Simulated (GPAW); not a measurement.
# A carbon nanotube (3, 3); one C replaced by Co: transmission at several levels

Wanted: the zero-bias transmission of a carbon nanotube (3, 3); one C replaced by Co on a ladder of levels, with run times.

Method: GPAW LCAO, PAW setups; Landauer transmission from Green's functions with principal layers (ASE), zero bias, in GPAW 26.7.0.

**1. The structure**

The cell holds 144 atoms: 143 C and 1 Co. Cell: a = 12.068 Å, b = 12.068 Å, c = 29.514 Å, α = 90.0°, β = 90.0°, γ = 90.0°. Regions: left lead, 60 atoms (60 C); channel, 24 atoms (23 C and 1 Co); right lead, 60 atoms (60 C). Vacuum lies along a and b. The structure is stacked along c, and the current runs across the ab planes.

**2. Single-zeta polarised basis**

The second zeta is dropped, the polarisation orbitals stay.

run.py reads:

```python
import json
import numpy as np
from ase import Atoms
from ase.transport.calculators import TransportCalculator
from gpaw import GPAW, FermiDirac
from gpaw.lcao.tools import get_lcao_hamiltonian
from scipy.linalg import eigh

# The junction with lead layers at both ends, along the third cell vector
device = Atoms(
    ['C', 'C', 'C', 'C', 'C', 'C', 'C', 'C', 'C', 'C', 'C', 'C', 'C', 'C', 'C', 'C', 'C', 'C', 'C', 'C', 'C', 'C', 'C', 'C', 'C', 'C', 'C', 'C', 'C', 'C', 'C', 'C', 'C', 'C', 'C', 'C', 'C', 'C', 'C', 'C', 'C', 'C', 'C', 'C', 'C', 'C', 'C', 'C', 'C', 'C', 'C', 'C', 'C', 'C', 'C', 'C', 'C', 'C', 'C', 'C', 'C', 'C', 'C', 'C', 'C', 'C', 'C', 'C', 'C', 'C', 'C', 'C', 'Co', 'C', 'C', 'C', 'C', 'C', 'C', 'C', 'C', 'C', 'C', 'C', 'C', 'C', 'C', 'C', 'C', 'C', 'C', 'C', 'C', 'C', 'C', 'C', 'C', 'C', 'C', 'C', 'C', 'C', 'C', 'C', 'C', 'C', 'C', 'C', 'C', 'C', 'C', 'C', 'C', 'C', 'C', 'C', 'C', 'C', 'C', 'C', 'C', 'C', 'C', 'C', 'C', 'C', 'C', 'C', 'C', 'C', 'C', 'C', 'C', 'C', 'C', 'C', 'C', 'C', 'C', 'C', 'C', 'C', 'C', 'C'],
    positions=[
        [4.12267, 6.72967, 0.61488],
        [5.01700, 7.79550, 0.61488],
        [5.01700, 4.27250, 0.61488],
        [6.38720, 4.03090, 0.61488],
        [7.59213, 7.34143, 0.61488],
        [8.06800, 6.03400, 0.61488],
        [4.00000, 6.03400, 1.84463],
        [4.47587, 4.72657, 1.84463],
        [5.68080, 8.03710, 1.84463],
        [7.05100, 7.79550, 1.84463],
        [7.05100, 4.27250, 1.84463],
        [7.94534, 5.33833, 1.84463],
        [4.12267, 6.72967, 3.07439],
        [5.01700, 7.79550, 3.07439],
        [5.01700, 4.27250, 3.07439],
        [6.38720, 4.03090, 3.07439],
        [7.59213, 7.34143, 3.07439],
        [8.06800, 6.03400, 3.07439],
        [4.00000, 6.03400, 4.30415],
        [4.47587, 4.72657, 4.30415],
        [5.68080, 8.03710, 4.30415],
        [7.05100, 7.79550, 4.30415],
        [7.05100, 4.27250, 4.30415],
        [7.94534, 5.33833, 4.30415],
        [4.12267, 6.72967, 5.53390],
        [5.01700, 7.79550, 5.53390],
        [5.01700, 4.27250, 5.53390],
        [6.38720, 4.03090, 5.53390],
        [7.59213, 7.34143, 5.53390],
        [8.06800, 6.03400, 5.53390],
[... 108 atom lines left out ...]
        [4.00000, 6.03400, 28.89927],
        [4.47587, 4.72657, 28.89927],
        [5.68080, 8.03710, 28.89927],
        [7.05100, 7.79550, 28.89927],
        [7.05100, 4.27250, 28.89927],
        [7.94534, 5.33833, 28.89927]],
    cell=[[12.068, 0.0, 0.0], [0.0, 12.068, 0.0], [0.0, 0.0, 29.51415]],
    pbc=True,
    magmoms=[0.0, 0.0, 0.0, 0.0, 0.0, 0.0, 0.0, 0.0, 0.0, 0.0, 0.0, 0.0, 0.0, 0.0, 0.0, 0.0, 0.0, 0.0, 0.0, 0.0, 0.0, 0.0, 0.0, 0.0, 0.0, 0.0, 0.0, 0.0, 0.0, 0.0, 0.0, 0.0, 0.0, 0.0, 0.0, 0.0, 0.0, 0.0, 0.0, 0.0, 0.0, 0.0, 0.0, 0.0, 0.0, 0.0, 0.0, 0.0, 0.0, 0.0, 0.0, 0.0, 0.0, 0.0, 0.0, 0.0, 0.0, 0.0, 0.0, 0.0, 0.0, 0.0, 0.0, 0.0, 0.0, 0.0, 0.0, 0.0, 0.5, 0.0, 0.0, 0.0, 2.0, 0.0, 0.0, 0.5, 0.5, 0.0, 0.5, 0.0, 0.0, 0.0, 0.0, 0.0, 0.0, 0.0, 0.0, 0.0, 0.0, 0.0, 0.0, 0.0, 0.0, 0.0, 0.0, 0.0, 0.0, 0.0, 0.0, 0.0, 0.0, 0.0, 0.0, 0.0, 0.0, 0.0, 0.0, 0.0, 0.0, 0.0, 0.0, 0.0, 0.0, 0.0, 0.0, 0.0, 0.0, 0.0, 0.0, 0.0, 0.0, 0.0, 0.0, 0.0, 0.0, 0.0, 0.0, 0.0, 0.0, 0.0, 0.0, 0.0, 0.0, 0.0, 0.0, 0.0, 0.0, 0.0, 0.0, 0.0, 0.0, 0.0, 0.0, 0.0])

# One principal layer of the lead: the first 36 atoms of the device
lead = Atoms(
    ['C', 'C', 'C', 'C', 'C', 'C', 'C', 'C', 'C', 'C', 'C', 'C', 'C', 'C', 'C', 'C', 'C', 'C', 'C', 'C', 'C', 'C', 'C', 'C', 'C', 'C', 'C', 'C', 'C', 'C', 'C', 'C', 'C', 'C', 'C', 'C'],
    positions=[
        [4.12267, 6.72967, 0.61488],
        [5.01700, 7.79550, 0.61488],
        [5.01700, 4.27250, 0.61488],
        [6.38720, 4.03090, 0.61488],
        [7.59213, 7.34143, 0.61488],
        [8.06800, 6.03400, 0.61488],
        [4.00000, 6.03400, 1.84463],
        [4.47587, 4.72657, 1.84463],
        [5.68080, 8.03710, 1.84463],
        [7.05100, 7.79550, 1.84463],
        [7.05100, 4.27250, 1.84463],
        [7.94534, 5.33833, 1.84463],
        [4.12267, 6.72967, 3.07439],
        [5.01700, 7.79550, 3.07439],
        [5.01700, 4.27250, 3.07439],
        [6.38720, 4.03090, 3.07439],
        [7.59213, 7.34143, 3.07439],
        [8.06800, 6.03400, 3.07439],
        [4.00000, 6.03400, 4.30415],
        [4.47587, 4.72657, 4.30415],
        [5.68080, 8.03710, 4.30415],
        [7.05100, 7.79550, 4.30415],
        [7.05100, 4.27250, 4.30415],
        [7.94534, 5.33833, 4.30415],
        [4.12267, 6.72967, 5.53390],
        [5.01700, 7.79550, 5.53390],
        [5.01700, 4.27250, 5.53390],
        [6.38720, 4.03090, 5.53390],
        [7.59213, 7.34143, 5.53390],
        [8.06800, 6.03400, 5.53390],
        [4.00000, 6.03400, 6.76366],
        [4.47587, 4.72657, 6.76366],
        [5.68080, 8.03710, 6.76366],
        [7.05100, 7.79550, 6.76366],
        [7.05100, 4.27250, 6.76366],
        [7.94534, 5.33833, 6.76366]],
    cell=[[12.068, 0.0, 0.0], [0.0, 12.068, 0.0], [0.0, 0.0, 7.37854]],
    pbc=True,
    magmoms=[0.0, 0.0, 0.0, 0.0, 0.0, 0.0, 0.0, 0.0, 0.0, 0.0, 0.0, 0.0, 0.0, 0.0, 0.0, 0.0, 0.0, 0.0, 0.0, 0.0, 0.0, 0.0, 0.0, 0.0, 0.0, 0.0, 0.0, 0.0, 0.0, 0.0, 0.0, 0.0, 0.0, 0.0, 0.0, 0.0])

settings = dict(mode='lcao', basis='szp(dzp)', xc='PBE', h=0.18,
                occupations=FermiDirac(0.1), maxiter=250,
                mixer=dict(beta=0.05, nmaxold=8, weight=100.0),
                convergence=dict(density=0.0001))
energies = np.arange(-2, 2 + 1e-9, 0.05)
eta = 0.0001
n1, n2 = 1, 1
# k and -k transmit alike, so half of the mesh across the current serves
mesh = [(i, j) for i in range(n1) for j in range(n2) if (i, j) <= (-i % n1, -j % n2)]
weights = np.array([1 if (i, j) == (-i % n1, -j % n2) else 2 for i, j in mesh]) / (n1 * n2)

# [... helper functions left out ...]
fermi_lead = ground_state(lead, (1, 1, 15), 'lead.txt')
fermi_device = ground_state(device, (1, 1, 3), 'device.txt')
# [... loop over the mesh left out, but for ...]
        # Shift the lead onto the potential of the device's first layer
        shift = ((H[:, 0, 0] - H0[:, 0, 0]) / S0[0, 0]).real.mean()
# [...]
kT = 8.617333e-5 * 300
bias = [0.1, 0.2, 0.5, 1.0, 1.5, 2.0]
# [... integrals and printing left out ...]
```

Started as:

```
OMP_NUM_THREADS=1 OPENBLAS_NUM_THREADS=1 python run.py
```

The program printed:

```text
basis functions: device 1296, principal layer 324
Fermi level: lead -2.5857 eV, device -2.5866 eV; lead shifted by 0.0040 eV
largest coupling past the next layer 3.15e-15 eV, largest misfit of the first layer 0.022 eV
  E-E_F (eV)   T up        T down      [channel counts left out]
    -2.000    9.8343e-01  9.8344e-01
    -1.950    9.7660e-01  9.7668e-01
    -1.900    9.6796e-01  9.6816e-01
    -1.850    9.5758e-01  9.5798e-01
    -1.800    9.4688e-01  9.4752e-01
    -1.750    9.4115e-01  9.4192e-01
    -1.700    9.5454e-01  9.5485e-01
    -1.650    9.9482e-01  9.9447e-01
    -1.600    8.0014e-01  8.1471e-01
    -1.550    2.7786e-01  2.9062e-01
    -1.500    1.1821e-01  1.2133e-01
    -1.450    9.5631e-02  9.6257e-02
    -1.400    9.9555e-02  9.9609e-02
    -1.350    1.0232e-01  1.0249e-01
    -1.300    9.3507e-02  9.4053e-02
    -1.250    6.9541e-02  7.0407e-02
[...]
1.650    2.4747e+00  2.4707e+00
     1.700    2.5821e+00  2.5783e+00
     1.750    2.6785e+00  2.6751e+00
     1.800    2.7604e+00  2.7574e+00
     1.850    2.8368e+00  2.8340e+00
     1.900    2.9168e+00  2.9140e+00
     1.950    3.0019e+00  2.9992e+00
     2.000    3.0891e+00  3.0865e+00
conductance at 300 K: 1.5981 G0 a cell; thermopower -3.938 uV/K
current from the zero-bias T(E) at 0.1 V: 12.362 uA
current from the zero-bias T(E) at 0.2 V: 24.625 uA
current from the zero-bias T(E) at 0.5 V: 60.161 uA
current from the zero-bias T(E) at 1.0 V: 112.26 uA
current from the zero-bias T(E) at 1.5 V: 149.19 uA
current from the zero-bias T(E) at 2.0 V: 206.22 uA
```

Elapsed: 44 min, on 1 thread of Arm Neoverse V1, shared host; peak memory 3.6 GiB.

This step gave:

```yaml
conductance: 1.598 G₀
thermopower: -3.938 μV/K
largest_coupling_past_the_next_principal_layer: 3.15e-15 eV
largest_misfit_of_the_first_principal_layer: 0.02155 eV
shift_that_aligns_the_lead: 0.003980 eV
basis_functions_of_the_junction: 1296
basis_functions_of_a_principal_layer: 324
transmission_at_the_fermi_level_spin_up: 1.614
transmission_at_the_fermi_level_spin_down: 1.606
```

Each spin. Transmission, zone mean against energy, zero at the Fermi level:

| energy (eV) | T, spin up | T, spin down |
| --- | --- | --- |
| -2.000 | 0.983 | 0.983 |
| -1.800 | 0.947 | 0.948 |
| -1.600 | 0.800 | 0.815 |
| -1.400 | 0.0996 | 0.0996 |
| -1.200 | 0.223 | 0.225 |
| -1.000 | 0.720 | 0.726 |
| -0.800 | 0.843 | 0.851 |
| -0.600 | 0.860 | 0.863 |
| -0.400 | 1.03 | 1.02 |
| -0.200 | 1.35 | 1.34 |
| 0.000 | 1.61 | 1.61 |
| 0.200 | 1.69 | 1.69 |
| 0.250 | 1.69 | 1.69 |
| 0.400 | 1.63 | 1.64 |
| 0.600 | 1.01 | 1.03 |
| 0.800 | 1.84 | 1.84 |
| 1.000 | 2.63 | 2.63 |
| 1.150 | 2.82 | 2.82 |
| 1.200 | 2.53 | 2.53 |
| 1.400 | 2.41 | 2.41 |
| 1.600 | 2.40 | 2.39 |
| 1.800 | 2.76 | 2.76 |
| 2.000 | 3.09 | 3.09 |

Not self-consistent under bias; the bias window is split evenly. Table of current through one cell, from the zero-bias transmission by bias:

| bias (V) | current through one cell, from the zero-bias transmission (μA) |
| --- | --- |
| 0.100 | 12.4 |
| 0.200 | 24.6 |
| 0.500 | 60.2 |
| 1.000 | 112 |
| 1.500 | 149 |
| 2.000 | 206 |

The transmission of the three most open eigenchannels by energy, zero at the Fermi level:

| energy (eV) | channel 1 up | channel 2 up | channel 3 up | channel 1 down | channel 2 down | channel 3 down |
| --- | --- | --- | --- | --- | --- | --- |
| -2.000 | 0.983 | 7.2e-11 | 2.1e-11 | 0.983 | 7.3e-11 | 2.1e-11 |
| -1.800 | 0.947 | 2.2e-12 | 0 | 0.948 | 2.1e-12 | 0 |
| -1.600 | 0.800 | 1.3e-12 | 0 | 0.815 | 1.3e-12 | 0 |
| -1.400 | 0.0996 | 0 | 0 | 0.0996 | 0 | 0 |
| -1.200 | 0.159 | 0.0639 | 0 | 0.161 | 0.0640 | 0 |
| -1.000 | 0.515 | 0.205 | 0 | 0.518 | 0.209 | 0 |
| -0.800 | 0.756 | 0.0875 | 0 | 0.759 | 0.0920 | 0 |
| -0.600 | 0.859 | 2.3e-4 | 0 | 0.862 | 7.6e-4 | 0 |
| -0.400 | 0.913 | 0.114 | 0 | 0.915 | 0.103 | 0 |
| -0.200 | 0.954 | 0.398 | 0 | 0.952 | 0.383 | 0 |
| 0.000 | 0.981 | 0.633 | 0 | 0.978 | 0.628 | 0 |
| 0.200 | 0.995 | 0.697 | 0 | 0.997 | 0.695 | 0 |
| 0.400 | 0.930 | 0.701 | 1.6e-12 | 0.938 | 0.697 | 1.6e-12 |
| 0.600 | 0.653 | 0.359 | 6.1e-10 | 0.646 | 0.384 | 5.7e-10 |
| 0.800 | 0.996 | 0.800 | 0.0325 | 0.996 | 0.798 | 0.0324 |
| 1.000 | 0.998 | 0.911 | 0.305 | 0.998 | 0.910 | 0.307 |
| 1.200 | 0.998 | 0.801 | 0.373 | 0.998 | 0.801 | 0.375 |
| 1.400 | 0.998 | 0.567 | 0.494 | 0.998 | 0.565 | 0.493 |
| 1.600 | 0.997 | 0.717 | 0.361 | 0.997 | 0.714 | 0.362 |
| 1.800 | 0.981 | 0.886 | 0.750 | 0.981 | 0.883 | 0.750 |
| 2.000 | 0.959 | 0.951 | 0.850 | 0.958 | 0.952 | 0.850 |

Couplings past the next layer reach 3.1e-15 eV, small enough to drop; the matrix elements of the cell's first layer differ from the bulk lead's by up to 0.022 eV. That layer keeps its own values in the calculation, and only beyond it is the lead taken as perfect.

**3. GPAW, sz, basis sz(dzp)**

The minimal basis is the cheapest rung: no second zeta and no polarisation.

Edit run.py of step 2 so:

```diff
@@ -97,3 +97,3 @@
 
-settings = dict(mode='lcao', basis='szp(dzp)', xc='PBE', h=0.18,
+settings = dict(mode='lcao', basis='sz(dzp)', xc='PBE', h=0.18,
                 occupations=FermiDirac(0.1), maxiter=250,
```

The program printed:

```text
basis functions: device 578, principal layer 144
Fermi level: lead -3.6605 eV, device -3.6263 eV; lead shifted by 0.0071 eV
largest coupling past the next layer 3.36e-15 eV, largest misfit of the first layer 0.012 eV
  E-E_F (eV)   T up        T down      [channel counts left out]
    -2.000    9.8317e-01  9.8325e-01
    -1.950    9.8009e-01  9.8021e-01
    -1.900    9.7730e-01  9.7747e-01
    -1.850    9.7541e-01  9.7565e-01
    -1.800    9.7568e-01  9.7599e-01
    -1.750    9.8012e-01  9.8045e-01
    -1.700    9.9011e-01  9.9034e-01
    -1.650    9.9696e-01  9.9694e-01
    -1.600    9.5268e-01  9.5283e-01
    -1.550    7.8781e-01  7.8924e-01
    -1.500    5.8596e-01  5.8787e-01
    -1.450    4.7170e-01  4.7317e-01
    -1.400    4.3489e-01  4.3618e-01
    -1.350    4.3256e-01  4.3417e-01
    -1.300    6.0432e-01  6.0638e-01
    -1.250    7.9259e-01  7.9475e-01
[...]
1.650    2.9694e+00  2.9709e+00
     1.700    2.9818e+00  2.9838e+00
     1.750    2.9731e+00  2.9755e+00
     1.800    2.9541e+00  2.9567e+00
     1.850    2.9280e+00  2.9308e+00
     1.900    2.8973e+00  2.9002e+00
     1.950    2.8618e+00  2.8648e+00
     2.000    2.8884e+00  2.8919e+00
conductance at 300 K: 1.4691 G0 a cell; thermopower -4.93 uV/K
current from the zero-bias T(E) at 0.1 V: 11.368 uA
current from the zero-bias T(E) at 0.2 V: 22.662 uA
current from the zero-bias T(E) at 0.5 V: 55.593 uA
current from the zero-bias T(E) at 1.0 V: 106.73 uA
current from the zero-bias T(E) at 1.5 V: 157.55 uA
current from the zero-bias T(E) at 2.0 V: 202.54 uA
```

Wall time 8.2 min (1 thread); peak memory 3 GiB.

This step gave:

```yaml
conductance: 1.469 G₀
thermopower: -4.930 μV/K
largest_coupling_past_the_next_principal_layer: 3.36e-15 eV
largest_misfit_of_the_first_principal_layer: 0.01208 eV
shift_that_aligns_the_lead: 0.007098 eV
basis_functions_of_the_junction: 578
basis_functions_of_a_principal_layer: 144
transmission_at_the_fermi_level_spin_up: 1.482
transmission_at_the_fermi_level_spin_down: 1.471
```

Each spin. The transmission, zone mean by energy, zero at the Fermi level:

| energy (eV) | T, spin up | T, spin down |
| --- | --- | --- |
| -2.00 | 0.983 | 0.983 |
| -1.90 | 0.977 | 0.977 |
| -1.80 | 0.976 | 0.976 |
| -1.70 | 0.990 | 0.990 |
| -1.55 | 0.788 | 0.789 |
| -1.45 | 0.472 | 0.473 |
| -1.35 | 0.433 | 0.434 |
| -1.25 | 0.793 | 0.795 |
| -1.15 | 1.05 | 1.05 |
| -1.05 | 1.23 | 1.23 |
| -0.95 | 1.30 | 1.30 |
| -0.90 | 1.29 | 1.30 |
| -0.80 | 1.24 | 1.25 |
| -0.70 | 1.13 | 1.14 |
| -0.60 | 1.02 | 1.03 |
| -0.50 | 0.948 | 0.952 |
| -0.40 | 0.967 | 0.963 |
| -0.25 | 1.14 | 1.13 |
| -0.15 | 1.29 | 1.28 |
| -0.05 | 1.42 | 1.41 |
| 0.00 | 1.48 | 1.47 |
| 0.05 | 1.52 | 1.51 |
| 0.15 | 1.59 | 1.58 |
| 0.25 | 1.62 | 1.62 |
| 0.40 | 1.64 | 1.63 |
| 0.50 | 1.62 | 1.62 |
| 0.60 | 1.59 | 1.59 |
| 0.70 | 1.53 | 1.53 |
| 0.80 | 1.40 | 1.41 |
| 0.90 | 1.04 | 1.05 |
| 1.05 | 0.615 | 0.607 |
| 1.15 | 1.60 | 1.60 |
| 1.25 | 1.85 | 1.85 |
| 1.35 | 2.25 | 2.25 |
| 1.45 | 2.57 | 2.57 |
| 1.55 | 2.84 | 2.84 |
| 1.70 | 2.98 | 2.98 |
| 1.80 | 2.95 | 2.96 |
| 1.90 | 2.90 | 2.90 |
| 2.00 | 2.89 | 2.89 |

Not self-consistent under bias; the bias window is split evenly. Current through one cell, from the zero-bias transmission against bias:

| bias (V) | current through one cell, from the zero-bias transmission (μA) |
| --- | --- |
| 0.100 | 11.4 |
| 0.200 | 22.7 |
| 0.500 | 55.6 |
| 1.000 | 107 |
| 1.500 | 158 |
| 2.000 | 203 |

Transmission of the three most open eigenchannels against energy, zero at the Fermi level:

| energy (eV) | channel 1 up | channel 2 up | channel 3 up | channel 1 down | channel 2 down | channel 3 down |
| --- | --- | --- | --- | --- | --- | --- |
| -2.00 | 0.983 | 2.1e-11 | 9.7e-12 | 0.983 | 2.1e-11 | 9.7e-12 |
| -1.85 | 0.975 | 1.5e-12 | 0 | 0.976 | 1.5e-12 | 0 |
| -1.70 | 0.990 | 0 | 0 | 0.990 | 0 | 0 |
| -1.50 | 0.586 | 0 | 0 | 0.588 | 0 | 0 |
| -1.35 | 0.433 | 3.8e-10 | 0 | 0.434 | 3.8e-10 | 0 |
| -1.20 | 0.651 | 0.276 | 0 | 0.654 | 0.276 | 0 |
| -1.05 | 0.629 | 0.597 | 0 | 0.634 | 0.597 | 0 |
| -0.90 | 0.783 | 0.511 | 0 | 0.784 | 0.519 | 0 |
| -0.70 | 0.892 | 0.237 | 0 | 0.893 | 0.248 | 0 |
| -0.55 | 0.930 | 0.0424 | 0 | 0.930 | 0.0496 | 0 |
| -0.40 | 0.951 | 0.0160 | 0 | 0.951 | 0.0115 | 0 |
| -0.25 | 0.966 | 0.176 | 0 | 0.966 | 0.163 | 0 |
| -0.10 | 0.979 | 0.383 | 0 | 0.978 | 0.370 | 0 |
| 0.00 | 0.982 | 0.500 | 0 | 0.982 | 0.490 | 0 |
| 0.10 | 0.993 | 0.565 | 0 | 0.992 | 0.557 | 0 |
| 0.25 | 0.998 | 0.624 | 0 | 0.998 | 0.619 | 0 |
| 0.40 | 0.997 | 0.638 | 0 | 0.998 | 0.635 | 0 |
| 0.55 | 0.988 | 0.622 | 0 | 0.989 | 0.619 | 0 |
| 0.70 | 0.955 | 0.577 | 0 | 0.958 | 0.574 | 0 |
| 0.90 | 0.595 | 0.441 | 5.0e-11 | 0.611 | 0.437 | 4.8e-11 |
| 1.05 | 0.613 | 0.00130 | 5.2e-7 | 0.605 | 0.00140 | 4.9e-7 |
| 1.20 | 0.997 | 0.377 | 0.0627 | 0.997 | 0.378 | 0.0633 |
| 1.35 | 0.997 | 0.648 | 0.346 | 0.997 | 0.649 | 0.343 |
| 1.50 | 0.995 | 0.773 | 0.593 | 0.995 | 0.772 | 0.592 |
| 1.70 | 0.978 | 0.955 | 0.578 | 0.978 | 0.956 | 0.579 |
| 1.85 | 0.991 | 0.897 | 0.641 | 0.991 | 0.898 | 0.641 |
| 2.00 | 0.995 | 0.867 | 0.757 | 0.995 | 0.867 | 0.756 |

The transmission at the Fermi level comes to 1.48 (T, spin up) and 1.47 (T, spin down). The current reaches 203 μA at 2 V, close to what the ratio of current to bias at 0.1 V would give.

**4. RPBE in the szp basis**

Back in the szp basis, the functional changes from PBE to RPBE, to set the spread between functionals beside that between bases.

Edit run.py of step 3 so:

```diff
@@ -97,3 +97,3 @@
 
-settings = dict(mode='lcao', basis='sz(dzp)', xc='PBE', h=0.18,
+settings = dict(mode='lcao', basis='szp(dzp)', xc='RPBE', h=0.18,
                 occupations=FermiDirac(0.1), maxiter=250,
```

The program printed:

```text

```

Run time: 94 s. Hardware: 1 thread; peak memory 3.1 GiB.

The run was cut off at its time limit.

**5. Comparison**

The curves are compared point by point over the common energies.

This step: comparison of transmission and cost over codes and levels (GPAW 26.7.0).

Ladder, by row:

| step | code | T at the Fermi level (sum over the listed spins) | conductance (G0) | r.m.s. T(E) from the first | wall time (s) | peak memory (GiB) | threads |
| --- | --- | --- | --- | --- | --- | --- | --- |
| szp | GPAW | 3.22 | 1.598 | 0 | 2625 | 3.56 | 1 |
| sz | GPAW | 2.954 | 1.469 | 1.237 | 492.8 | 2.98 | 1 |

The transmission, zone mean, sum over the listed spins by energy, zero at the Fermi level:

| energy (eV) | szp | sz |
| --- | --- | --- |
| -2.000 | 1.97 | 1.97 |
| -1.800 | 1.89 | 1.95 |
| -1.600 | 1.61 | 1.91 |
| -1.400 | 0.199 | 0.871 |
| -1.200 | 0.448 | 1.86 |
| -1.000 | 1.45 | 2.55 |
| -0.800 | 1.69 | 2.48 |
| -0.600 | 1.72 | 2.04 |
| -0.400 | 2.04 | 1.93 |
| -0.200 | 2.69 | 2.42 |
| 0.000 | 3.22 | 2.95 |
| 0.200 | 3.38 | 3.21 |
| 0.250 | 3.39 | 3.24 |
| 0.400 | 3.27 | 3.27 |
| 0.600 | 2.04 | 3.18 |
| 0.800 | 3.68 | 2.81 |
| 1.000 | 5.27 | 0.815 |
| 1.150 | 5.64 | 3.20 |
| 1.200 | 5.05 | 2.95 |
| 1.400 | 4.82 | 4.83 |
| 1.600 | 4.79 | 5.85 |
| 1.700 | 5.16 | 5.97 |
| 1.800 | 5.52 | 5.91 |
| 2.000 | 6.18 | 5.78 |

(Continued in part 2 of 2.)

[Logs are printed without paths, hosts, clocks, repeated set-up lines and the standing remarks that a program may print on its own settings, such as how far it seeks lower states.]

[Hosts, paths, dates, database ids (printed as entryN), source tags and the programs' standing remarks are cut or masked in the printed files.]
